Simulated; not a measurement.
# Photoemission of C(111) with Li on 50 % of the top atoms and H on the rest, part 2 of 2

Wanted: the XPS lines and the band structure of C(111) with Li on 50 % of the top atoms and H on the rest.

DFT, PBE, plane-wave PAW, default files, scalar-relativistic.

So far, gap on the k-mesh (eV): step 2 (relaxation) 0.500.

## 3. Bands by layer (continued)

Maxima picked by a test of local sharpness, so broad peaks and shoulders can be missing; peaks within 0.45 eV of a curve's cut are left out. Valence peaks, by row, the first 40 of 48 rows:

| photon energy (eV) | binding energy (eV) | height (% of the maximum within 13 eV) | main shell | its share (%) |
| --- | --- | --- | --- | --- |
| 21.2 | 10.34 | 35.23 | C 2p | 85.64 |
| 21.2 | 7.642 | 64.71 | C 2p | 89.63 |
| 21.2 | 6.192 | 89.42 | C 2p | 92.1 |
| 21.2 | 5.042 | 100 | C 2p | 89.49 |
| 21.2 | 3.992 | 83.56 | C 2p | 95.48 |
| 21.2 | 3.192 | 78.8 | C 2p | 93.87 |
| 21.2 | 0.1418 | 74.94 | C 2p | 89.75 |
| 40.8 | 15.89 | 25.56 | C 2s | 47.21 |
| 40.8 | 14.84 | 28.34 | C 2p | 48.77 |
| 40.8 | 11.04 | 41.89 | C 2p | 68.34 |
| 40.8 | 8.292 | 60.32 | C 2p | 76.55 |
| 40.8 | 6.192 | 79.94 | C 2p | 86.39 |
| 40.8 | 5.042 | 90.64 | C 2p | 83.1 |
| 40.8 | 3.142 | 68.68 | C 2p | 89.28 |
| 40.8 | 0.1418 | 100 | C 2p | 79.27 |
| 250 | 15.94 | 104.2 | C 2s | 89.6 |
| 250 | 14.84 | 111.4 | C 2s | 88.93 |
| 250 | 11.14 | 100 | C 2s | 74.06 |
| 250 | 9.242 | 67.73 | C 2s | 66.09 |
| 250 | 8.342 | 82.5 | C 2s | 51.12 |
| 250 | 7.692 | 84.68 | C 2p | 49.45 |
| 250 | 6.242 | 94.13 | C 2p | 63.1 |
| 250 | 5.092 | 94.25 | C 2p | 68.56 |
| 250 | 4.042 | 78.51 | C 2p | 72.97 |
| 250 | 3.142 | 67.64 | C 2p | 78.68 |
| 250 | 0.1418 | 93 | C 2p | 56.22 |
| 1487 | 15.94 | 121.8 | C 2s | 97.87 |
| 1487 | 14.89 | 128.6 | C 2s | 97.74 |
| 1487 | 11.14 | 100 | C 2s | 93.77 |
| 1487 | 9.342 | 61.43 | C 2s | 91.65 |
| 1487 | 8.442 | 62.81 | C 2s | 85.55 |
| 1487 | 7.692 | 62.09 | C 2s | 83.14 |
| 1487 | 6.242 | 56.59 | C 2s | 74.22 |
| 1487 | 5.192 | 49.39 | C 2s | 67.99 |
| 1487 | 4.092 | 37.89 | C 2s | 62.8 |
| 1487 | 3.092 | 28.46 | C 2s | 54.46 |
| 1487 | 0.1418 | 40.01 | C 2s | 68.64 |
| 5415 | 15.94 | 125.9 | C 2s | 99.38 |
| 5415 | 14.89 | 132.5 | C 2s | 99.35 |
| 5415 | 11.14 | 100 | C 2s | 98.14 |

The planar mean, electrostatic potential oscillates, so the rows of the table below give means over windows of 1 Å about each position, cut where the curve ends. Its maxima inside the range that stand out by 2 % of the span (Å: eV): 7.4: -0.628, 9.4: -1.39, 11.4: -0.997, 13.6: 0.349. Its minima: 7.0: -1.67, 8.4: -20.3, 10.4: -20.7, 12.5: -21.4, 14.6: -2.82.

From the valence-band maximum. Table of planar mean, electrostatic potential by z; means over each step:

z (Å), planar mean, electrostatic potential (eV) and a bar from the least value:
```
        0        3.2 ##############################
        1        3.2 ##############################
        2        3.2 ##############################
        3        3.2 ##############################
        4        3.2 ##############################
        5        3.2 ##############################
        6        2.8 #############################
        7       -0.6 #######################
        8      -13.4 
        9       -9.0 ########
       10      -12.7 #
       11       -9.9 ######
       12      -11.3 ####
       13      -10.3 ######
       14       -0.9 #######################
       15       -1.2 ######################
       16        2.1 ############################
       17        3.0 ##############################
       18        3.2 ##############################
       19        3.2 ##############################
       20        3.2 ##############################
       21        3.2 ##############################
```

The intensity has structure finer than the step of the table below, so its rows give means over 1 eV, whole bins alone (the curve runs from -22.6 to 1.43 eV). Peaks (eV: height): C K -5.1: 100.0, -0.3: 34.3; C K, E along x -5.0: 99.3; C K, E along y -5.0: 98.9; C K, E along z -10.8: 45.2, -5.2: 103, -0.2: 81.7.

Shapes are the site's partial DOS without matrix elements, which overweights lines from ligand s bands. Intensity against emission energy less the core level's binding energy, zero at the valence-band maximum; means over each step; values in % of the unpolarised maximum:

```csv
emission energy less the core level's binding energy (eV),C K,"C K, E along x","C K, E along y","C K, E along z"
-22,0.932,0.963,0.965,0.868
-21,1.90,1.93,1.94,1.83
-20,4.02,4.26,4.27,3.54
-19,6.99,7.38,7.41,6.17
-18,9.84,10.8,10.7,8.01
-17,12.8,14.0,14.0,10.5
-16,16.0,17.6,17.6,12.6
-15,17.6,20.0,20.0,12.7
-14,17.4,20.0,20.1,12.1
-13,19.2,22.2,22.1,13.4
-12,30.3,31.8,31.6,27.4
-11,39.1,36.9,36.9,43.4
-10,33.3,32.6,32.7,34.7
-9,40.3,39.3,39.8,41.6
-8,62.7,59.4,59.9,69.0
-7,71.3,68.4,68.3,77.3
-6,91.1,88.0,87.8,97.4
-5,97.5,96.8,96.6,98.9
-4,91.8,92.8,93.0,89.5
-3,79.2,79.6,80.1,77.9
-2,42.3,48.2,48.1,30.7
-1,23.6,24.6,24.5,21.8
0,25.9,8.62,8.09,60.8
```

Sums over each group's atoms; left-over states aren't shared out by site. Site centres, by row:

| group | element | shell | occupied states | centre of occupied part (eV) | centre up to the window's top (eV) |
| --- | --- | --- | --- | --- | --- |
| adsorbate | Li | 2s | 1.151 | -2.082 | 0.7939 |
| adsorbate | H | 1s | 1.873 | -7.829 | -4.137 |
| layer 1 | C | 2s | 4.061 | -12.25 | -10.28 |
| layer 1 | C | 2p | 12.79 | -6.077 | -4.965 |
| layer 2 | C | 2s | 3.764 | -13.44 | -11.45 |
| layer 2 | C | 2p | 12.13 | -7.29 | -6.483 |
| layer 3 | C | 2s | 3.835 | -13.29 | -11.18 |
| layer 3 | C | 2p | 12.07 | -7.312 | -6.113 |
| middle | C | 2s | 3.791 | -13.55 | -11.52 |
| middle | C | 2p | 12.17 | -7.423 | -6.39 |
| other layers | C | 2s | 7.71 | -13.5 | -10.85 |
| other layers | C | 2p | 24.65 | -7.195 | -6.043 |
| other layers | H | 1s | 3.405 | -7.638 | -3.613 |

Window up to 6.6 eV. Shell moments, by row:

```csv
element,shell,occupied states an atom,centre of occupied part (eV),rms width of occupied part (eV),centre up to the window's top (eV),rms width up to the window's top (eV)
Li,2s,0.5754,-2.082,4.488,0.7939,3.642
H,1s,0.8797,-7.706,4.026,-3.795,6.667
C,2s,0.965,-13.24,4.437,-11.01,7.354
C,2p,3.075,-7.074,4.314,-5.989,5.408
Li,2p*,0.226,-5.241,4.018,4.616,2.183
```

Recipe: projected DOS times atomic cross section and asymmetry factor (unpolarised light, 54.7° from the beam), occupied states only, Fermi edge at 300 K, a Lorentzian width of 0.2 eV growing by 0.05 eV per eV of binding energy, and a resolution of 0.35 eV. Each atom is damped by exp[−depth/(λ cos θ)], θ = 75° from the normal, λ from the universal curve. Curves are cut 10 eV under the photon energy, above any shell that the free atom's threshold puts out of reach, or at the lower edge of the window: 11.2 eV at 21.2 eV, 22.6 eV at 40.8 eV, 22.6 eV at 250 eV, 22.6 eV at 1486.7 eV and 22.6 eV at 5414.7 eV. A star in tables and legends marks shells that hold the states left over by the projection (0.4 % of the filled ones), a stand-in for orbitals that the files don't project on. Matrix elements of the solid and inelastic losses aren't modelled, nor non-dipole terms, which matter above 3 keV.

How the area divides among the shells (%):

```csv
shell,21.2 eV,40.8 eV,250 eV,1486.7 eV,5414.7 eV
Li 2s,1.0,2.3,1.0,0.3,0.2
H 1s,6.3,7.7,1.0,0.2,0.1
C 2s,2.4,15.5,63.8,90.4,97.0
C 2p,90.3,74.5,34.2,9.0,2.7
```

Cross sections used, in Mb an electron:

```
shell  21.2 eV  40.8 eV  250 eV  1486.7 eV  5414.7 eV
Li 2s     0.47     0.14  0.0020     1.1e-5     1.7e-7
 H 1s      1.9     0.29  0.0011     3.0e-6     3.7e-8
 C 2s     0.58     0.56   0.028     3.1e-4     6.8e-6
 C 2p      2.7     0.84  0.0047     9.8e-6     5.9e-8
```

Regions along c: top from 12.5 to 18.6 Å, middle from 9.2 to 12.5 Å, bottom from 3.0 to 9.2 Å. The top region's edge passes close to a layer, so the weights are only a guide.

States with weight above 0.08 nearest the zero at K of the zone, within the window kept, -7.7 to 5.8 eV (levels that the program groups as degenerate share a row):

| E (eV) | weight, total | weight, top | weight, middle | weight, bottom |
| --- | --- | --- | --- | --- |
| -5.51 | 0.84 | 0.04 | 0.09 | 0.71 |
| -5.28 | 0.90 | 0.05 | 0.50 | 0.36 |
| -5.21 | 0.24 | 0.03 | 0.12 | 0.09 |
| -4.97 | 0.91 | 0.22 | 0.63 | 0.06 |
| -4.88 | 0.33 | 0.13 | 0.11 | 0.09 |
| -2.62 | 0.15 | 0.11 | 0.04 | 0.00 |
| -0.09 | 0.42 | 0.30 | 0.12 | 0.00 |
| 4.96 | 0.16 | 0.14 | 0.01 | 0.00 |

States with weight above 0.08 nearest the zero at Γ of the zone, within the window kept, -7.7 to 5.8 eV (levels that the program groups as degenerate share a row):

```
E (eV)  weight, total  weight, top  weight, middle  weight, bottom
 -2.68           0.58         0.08            0.26            0.23
 -2.31           1.00         0.07            0.69            0.23
 -2.30           1.00         0.07            0.69            0.23
 -1.38           1.00         0.24            0.31            0.44
 -1.36           1.00         0.24            0.31            0.45
 -0.83           0.73         0.65            0.05            0.03
 -0.39           1.00         0.16            0.53            0.31
 -0.38           1.00         0.16            0.54            0.30
  0.50           0.85         0.50            0.24            0.10
  2.42           0.99         0.06            0.04            0.73
```

States with weight above 0.08 nearest the zero at M of the zone, within the window kept, -7.7 to 5.8 eV (levels that the program groups as degenerate share a row):

| E (eV) | weight, total | weight, top | weight, middle | weight, bottom |
| --- | --- | --- | --- | --- |
| -4.58 | 0.50 | 0.12 | 0.15 | 0.23 |
| -4.51 | 0.50 | 0.12 | 0.15 | 0.23 |
| -4.11 | 0.50 | 0.05 | 0.22 | 0.23 |
| -3.40 | 0.50 | 0.08 | 0.27 | 0.15 |
| -3.33 | 0.50 | 0.08 | 0.28 | 0.14 |
| -3.28 | 0.50 | 0.08 | 0.28 | 0.14 |
| -0.21 | 0.50 | 0.33 | 0.16 | 0.01 |
| 2.70 | 0.50 | 0.46 | 0.04 | 0.00 |
| 4.80 | 0.50 | 0.37 | 0.10 | 0.03 |
| 5.24 | 0.50 | 0.05 | 0.34 | 0.11 |

The largest force component on a free atom is 0.014 eV/Å, so the atoms are at rest for these settings too.

## 4. Core levels by total-energy differences

Core levels are what XPS measures. Each chosen atom gets a core hole in a self-consistent pass of its own.

input.yaml

```yaml
crystal:
  lattice:
    - [5.044499777, 0.0, 0.0]
    - [2.5222498885, 4.3686649563, 0.0]
    - [0.0, 0.0, 21.7336689229]
  atoms:
    - { symbol: Li, position: [0.0947825057, -0.1895650114, 0.6720245043] }
    - { symbol: Li_h, position: [0.5947825057, -0.1895650114, 0.6720245043] }
    - { symbol: H, position: [0.0096844011, 0.4806311979, 0.6372571861] }
    - { symbol: H, position: [0.5096844011, 0.4806311979, 0.6372571861] }
    - { symbol: C_h, position: [0.000189296, -0.0003785919, 0.585302416] }
    - { symbol: C, position: [0.500189296, -0.0003785919, 0.585302416] }
    - { symbol: C, position: [-8.8655e-06, 0.5000177309, 0.5849520506] }
    - { symbol: C_h, position: [0.4999911345, 0.5000177309, 0.5849520506] }
    - { symbol: C_h, position: [0.8353963586, 0.3292072828, 0.5640364445] }
    - { symbol: C, position: [0.3353963586, 0.3292072828, 0.5640364445] }
    - { symbol: C, position: [0.8317404968, 0.8365190064, 0.5643541565] }
    - { symbol: C, position: [0.3317404968, 0.8365190064, 0.5643541565] }
    - { symbol: C, position: [0.8331604942, 0.3336790116, 0.4915962093] }
    - { symbol: C, position: [0.3331604942, 0.3336790116, 0.4915962093] }
    - { symbol: C, position: [0.8334410539, 0.8331178923, 0.4912211529] }
    - { symbol: C, position: [0.3334410539, 0.8331178923, 0.4912211529] }
    - { symbol: C_h, position: [0.1667247885, 0.166550423, 0.4682536326] }
    - { symbol: C, position: [0.6667247885, 0.166550423, 0.4682536326] }
    - { symbol: C, position: [0.1665909237, 0.6668181525, 0.4681128371] }
    - { symbol: C, position: [0.6665909237, 0.6668181525, 0.4681128371] }
    - { symbol: C, position: [0.1666666665, 0.166666667, 0.396842895] }
    - { symbol: C, position: [0.6666666665, 0.166666667, 0.396842895] }
    - { symbol: C, position: [0.1666666665, 0.666666667, 0.396842895] }
    - { symbol: C, position: [0.6666666665, 0.666666667, 0.396842895] }
    - { symbol: C, position: [0.0, 0.0, 0.373153747] }
    - { symbol: C, position: [0.5, 0.0, 0.373153747] }
    - { symbol: C, position: [0.0, 0.5, 0.373153747] }
    - { symbol: C, position: [0.5, 0.5, 0.373153747] }
    - { symbol: H, position: [0.0, 0.0, 0.322080916] }
    - { symbol: H, position: [0.5, 0.0, 0.322080916] }
    - { symbol: H, position: [0.0, 0.5, 0.322080916] }
    - { symbol: H, position: [0.5, 0.5, 0.322080916] }
kpoints:
  mp_grid: { grid: [6, 6, 1] }
scf:
  occupations: { method: fermi_dirac, width: 0.02 }
  n_extra_bands: 23
hamiltonian:
  xc: pbe
  pseudopotentials: { kind: paw }
output:
  forces: true
  write_potential: true
  volumetric_format: []
  core_levels:
    shells: { Li_h: "1s", C_h: "1s" }
    counted_from: conduction_bottom
    add_spin: false
efield:
  axis: 3
  dipole_correction: true
```

On the command line:

```console
$ dft run input.yaml --threads 4 --pin off --max-ram 11264MiB --backend cpu --events-out ev --progress --plain --runs-dir out
```

Elapsed: 0.07 s, on 4 threads of Arm Neoverse V2, shared host; peak memory 0.094 GiB.

The program refused the input before any cycle.

The program's message: “Error: pseudopotential record <dir> output.core_levels.shells: no 1s core hole can be made of this Li record: its frozen core holds no 1s shell, nor is that a full one between the 1s and the outermost …”

## 5. What came out

| Property | Result |
| --- | --- |
| ionisation potential | 3.20 eV |
| electron affinity (Kohn–Sham) | 2.70 eV |

The valence top of C(111) with Li on 50 % of the top atoms and H on the rest lies 3.20 eV below the vacuum and the lowest empty level 2.70 eV. That empty level sits on the upper face (59 % of its weight), so it is a surface level and no edge of the bulk's conduction band. These regions are too coarse for a count of the upper face's surface states. A full set of core levels wasn't obtained: the run with holes failed. At 21.2 eV the valence spectrum has its highest listed peaks within 10.8 eV at 0.1 eV (C 2p), 3.2 eV (C 2p), 4.0 eV (C 2p), 5.0 eV (C 2p) and 6.2 eV (C 2p). At 1486.7 eV the valence spectrum has its highest listed peaks within 22.2 eV at 7.7 eV (C 2s), 8.4 eV (C 2s), 11.1 eV (C 2s), 14.9 eV (C 2s) and 15.9 eV (C 2s). The shell named is the one with most of the intensity, cross sections included, not always the one with most states there. The slab's own atoms span 4.6 Å, so bulk bands appear as a few quantum-well levels, and states of the two faces can mix. The program warns of density or levels in the vacuum in some of these runs, so vacuum levels and energy differences can be a little off. The affinity uses the Kohn–Sham gap, which is too small, so the true affinity is lower and the true ionisation potential usually higher.

[Logs are printed without paths, hosts, clocks, repeated set-up lines and the standing remarks that a program may print on its own settings, such as how far it seeks lower states.]

[Hosts, paths, dates, database ids (printed as entryN), source tags and the programs' standing remarks are cut or masked in the printed files.]

[Maps of the electrostatic potential energy from the program leave out the sawtooth potential of an applied field or a dipole correction, so their vacuum need not be flat; work functions include it.]
